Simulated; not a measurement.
# ScAlSe3 (model cell, started as cubic perovskite with Al in the octahedra): phonon inputs changed

Wanted: the effect of changed and faulty phonon settings on ScAlSe3 (model cell, started as cubic perovskite with Al in the octahedra).

Program: an electronic-structure code. Level of theory: DFT PBE, scalar-relativistic, plane waves, PAW; PAW set soft_1. Results are calculated unless marked as measured.

Report form: the programs' logs are mostly left out.

The structure was built from a prototype and need not be the compound's stable phase.

## (1) The structure

Symmetry: Pm-3m, No. 221, cubic system. Conventional cell: a = 4.862 Å, b = 4.862 Å, c = 4.862 Å, α = 90.00°, β = 90.00°, γ = 90.00°. Nearest to Sc lie 12 Se at 3.44 Å. Nearest to Al lie 6 Se at 2.43 Å. Nearest to Se lie 2 Al at 2.43 Å and 4 Sc at 3.44 Å. Farther neighbours and most contacts between anions are not listed.

Structure file:

```cif
data_structure
_symmetry_space_group_name_H-M 'P 1'
_symmetry_Int_Tables_number 1
_cell_length_a 4.8618
_cell_length_b 4.8618
_cell_length_c 4.8618
_cell_angle_alpha 90.000
_cell_angle_beta 90.000
_cell_angle_gamma 90.000
_cell_volume 114.92
loop_
_atom_site_label
_atom_site_type_symbol
_atom_site_fract_x
_atom_site_fract_y
_atom_site_fract_z
_atom_site_occupancy
Sc1 Sc 0.00000 0.00000 0.00000 1
Al2 Al 0.50000 0.50000 0.50000 1
Se3 Se 0.50000 0.50000 0.00000 1
Se4 Se 0.50000 0.00000 0.50000 1
Se5 Se 0.00000 0.50000 0.50000 1
```

## (2) Linear response at the zone centre

The cell comes from relaxations at this level that are not shown. The zone centre comes first: it holds the modes that light can see, as far as symmetry allows. No field response is asked, since the mesh shows no gap.

input.yaml

```yaml
crystal:
  lattice:
    - [4.8618479548, 0.0, 0.0]
    - [0.0, 4.8618479548, 0.0]
    - [0.0, 0.0, 4.8618479548]
  atoms:
    - { symbol: Sc, position: [0.0, 0.0, 0.0] }
    - { symbol: Al, position: [0.5, 0.5, 0.5] }
    - { symbol: Se, position: [0.5, 0.5, 0.0] }
    - { symbol: Se, position: [0.5, 0.0, 0.5] }
    - { symbol: Se, position: [0.0, 0.5, 0.5] }
kpoints:
  mp_grid: { grid: [8, 8, 8] }
hamiltonian:
  xc: pbe
  pseudopotentials: { kind: paw, paw: { folder: soft_1 } }
scf:
  occupations: { method: methfessel_paxton, width: 0.2 }
output:
  eigenvalues: true
phonons:
  method: dfpt
```

The run is started by

```console
$ dft run input.yaml --threads 4 --pin off --max-ram 16384MiB --backend cpu --events-out ev --progress --plain --runs-dir out
```

The job ended after 66 s (4 threads of Arm Neoverse V2, shared host; peak memory 2 GiB).

This step gave:

```yaml
volume_per_atom: 22.98 Å³
gap_on_the_k_mesh: 0 eV
sum_rule_residual_before_enforcement: 1.89e-5 eV/Å²
point_group: m-3m
highest_optical_mode_at_the_zone_centre_no_lo_to_term: 335.2 cm⁻¹
lowest_optical_zone_centre_mode: -187.0 cm⁻¹
```

Patterns of degenerate modes are one choice out of their space. The modes at Γ (shares of kinetic energy by element, %) (negative means imaginary):

```
mode  frequency (cm⁻¹)  symmetry  Sc %  Al %  Se %
   1            -187.0       T1u    76     0    23
   2            -187.0       T1u    76     0    23
   3            -187.0       T1u    76     0    23
   4            -119.6       T2u     0     0   100
   5            -119.6       T2u     0     0   100
   6            -119.6       T2u     0     0   100
   7               0.0  acoustic    15     9    77
   8               0.0  acoustic    15     9    77
   9               0.0  acoustic    15     9    77
  10              58.8       T1u     9    31    59
  11              58.8       T1u     9    31    59
  12              58.8       T1u     9    31    59
  13             335.2       T1u     0    60    40
  14             335.2       T1u     0    60    40
  15             335.2       T1u     0    60    40
```

Displacements in mode 1 (-187.0 cm⁻¹), the largest set to 1:
```
Sc1  0.00  0.18  1.00
Al2  0.00  0.02  0.09
Se3  0.00 -0.05 -0.01
Se4  0.00  0.00 -0.30
Se5  0.00 -0.05 -0.30
```

Displacements in mode 5 (-119.6 cm⁻¹), the largest set to 1:
```
Sc1  0.00  0.00  0.00
Al2  0.00  0.00  0.00
Se3  0.09 -0.13  0.00
Se4 -0.09  0.00 -1.00
Se5  0.00  0.13  1.00
```

Before it was imposed, the acoustic sum rule was missed by 1.9e-5 eV/Å². Small misses are needed for a sound result but don't prove that mesh and cutoff are converged. The lowest optical mode is imaginary, 187.0i cm⁻¹, so the energy falls along it.

## (3) Response at finite wavevector

Stability and thermal properties need the whole zone. Linear response on a 2×2×2 q mesh gives force constants as far as a supercell of that size would.

input.yaml, as its differences from that of step 2:

```diff
@@ -22 +22,8 @@
   method: dfpt
+  qmesh: [2, 2, 2]
+  temperatures: { t_max: 1000, t_step: 50 }
+  qpath:
+    path:
+      - [[0.0, 0.0, 0.0], [0.0, 0.5, 0.0], [0.5, 0.5, 0.0], [0.0, 0.0, 0.0], [0.5, 0.5, 0.5], [0.0, 0.5, 0.0]]
+      - [[0.5, 0.5, 0.5], [0.5, 0.5, 0.0]]
+    npoints: 10
```

The job ended after 5 min (4 threads; peak memory 1.7 GiB).

This step gave:

* sum-rule residual before enforcement: 2.18e-5 eV/Å²
* lowest frequency on the path: -187.0 cm⁻¹
* highest frequency on the path or at a solved wavevector: 337 cm⁻¹
* lowest mode on the q mesh (acoustic modes at Γ apart): -187.0 cm⁻¹

Frequencies (cm⁻¹) solved at each irreducible wavevector; negative means imaginary. Frequencies by wavevector, by row:

```
q in reciprocal lattice units  star  mode 1  mode 2  mode 3  mode 4  mode 13  mode 14  mode 15
                        0 0 0     1    -187    -187    -187  -119.6    335.2    335.2    335.2
                     0 0 -0.5     3  -169.1  -169.1  -112.7   -90.1    311.7      334      334
                  0 -0.5 -0.5     3  -175.1  -175.1  -153.3   -88.4    323.5    323.5    332.4
               -0.5 -0.5 -0.5     1  -183.2  -183.2  -183.2  -175.2      337      337      337
```

Symmetry leaves 4 wavevectors to solve. The lowest mode among them, the acoustic zeros apart, lies at Γ and is imaginary, 187.0i cm⁻¹, so the energy falls along it.

## (4) Test: three SCF iterations

The change under test: three SCF iterations. The ground state may not be reached. Against the base run the input also has no q mesh.

input.yaml, the sections that differ from step 3:

```yaml
scf:
  occupations: { method: methfessel_paxton, width: 0.2 }
  max_iter: 3
phonons:
  method: dfpt
# crystal, kpoints, hamiltonian, output: as in step 3
```

It took 6.2 s on 4 threads; peak memory 0.67 GiB.

The fault put into the input: too few SCF iterations.

## (5) Test: a typed displacement of 0.002 Å

The change under test: a typed displacement of 0.002 Å. A short step drowns in force noise and a long one picks up anharmonic terms. Against the base run the input also has finite displacements, to which this key belongs, in place of linear response, in the unit cell.

input.yaml, as its differences from that of step 4:

```diff
@@ -18,3 +18,2 @@
   occupations: { method: methfessel_paxton, width: 0.2 }
-  max_iter: 3
 output:
@@ -22,2 +21,4 @@
 phonons:
-  method: dfpt
+  method: fd
+  supercell: [1, 1, 1]
+  amplitude: 0.002
```

It took 26 s on 4 threads; peak memory 0.79 GiB; 1.7 min of CPU time.

This step gave:

- sum-rule residual before enforcement: 3.26e-4 eV/Å²

Patterns of degenerate modes are one choice out of their space. Modes at Γ, with each element's share of the kinetic energy (negative means imaginary):

(Unchanged from step 2.)

With finite displacements and a typed displacement of 0.002 Å in place of linear response, the modes at Γ move by less than 0.1 cm⁻¹.

## (6) Summary of results

```
highest optical mode at the zone centre (no LO-TO term), base                            : 335 cm⁻¹
lowest optical zone-centre mode, base                                                    : -187 cm⁻¹
highest optical mode at the zone centre (no LO-TO term), a typed displacement of 0.002 Å : 335 cm⁻¹
lowest optical zone-centre mode, a typed displacement of 0.002 Å                         : -187 cm⁻¹
```

**Reading.** With three SCF iterations the run did not converge: too few SCF iterations. With finite displacements and a typed displacement of 0.002 Å in place of linear response, the modes at Γ move by less than 0.1 cm⁻¹. The base run itself has imaginary modes: it ran to its end, but the structure is not a minimum. With no gap, or one that is small against the smearing, the frequencies hang on the k mesh and the smearing, most of all near Kohn anomalies. The starting cell was built on a prototype and not taken from a measurement, so the phase need not exist. These are harmonic frequencies at zero temperature: anharmonic shifts, linewidths and thermal expansion are left out.

[Logs are printed without paths, hosts, clocks, repeated set-up lines and the standing remarks that a program may print on its own settings, such as how far it seeks lower states.]

[Hosts, paths, dates, database ids (printed as entryN), source tags and the programs' standing remarks are cut or masked in the printed files.]
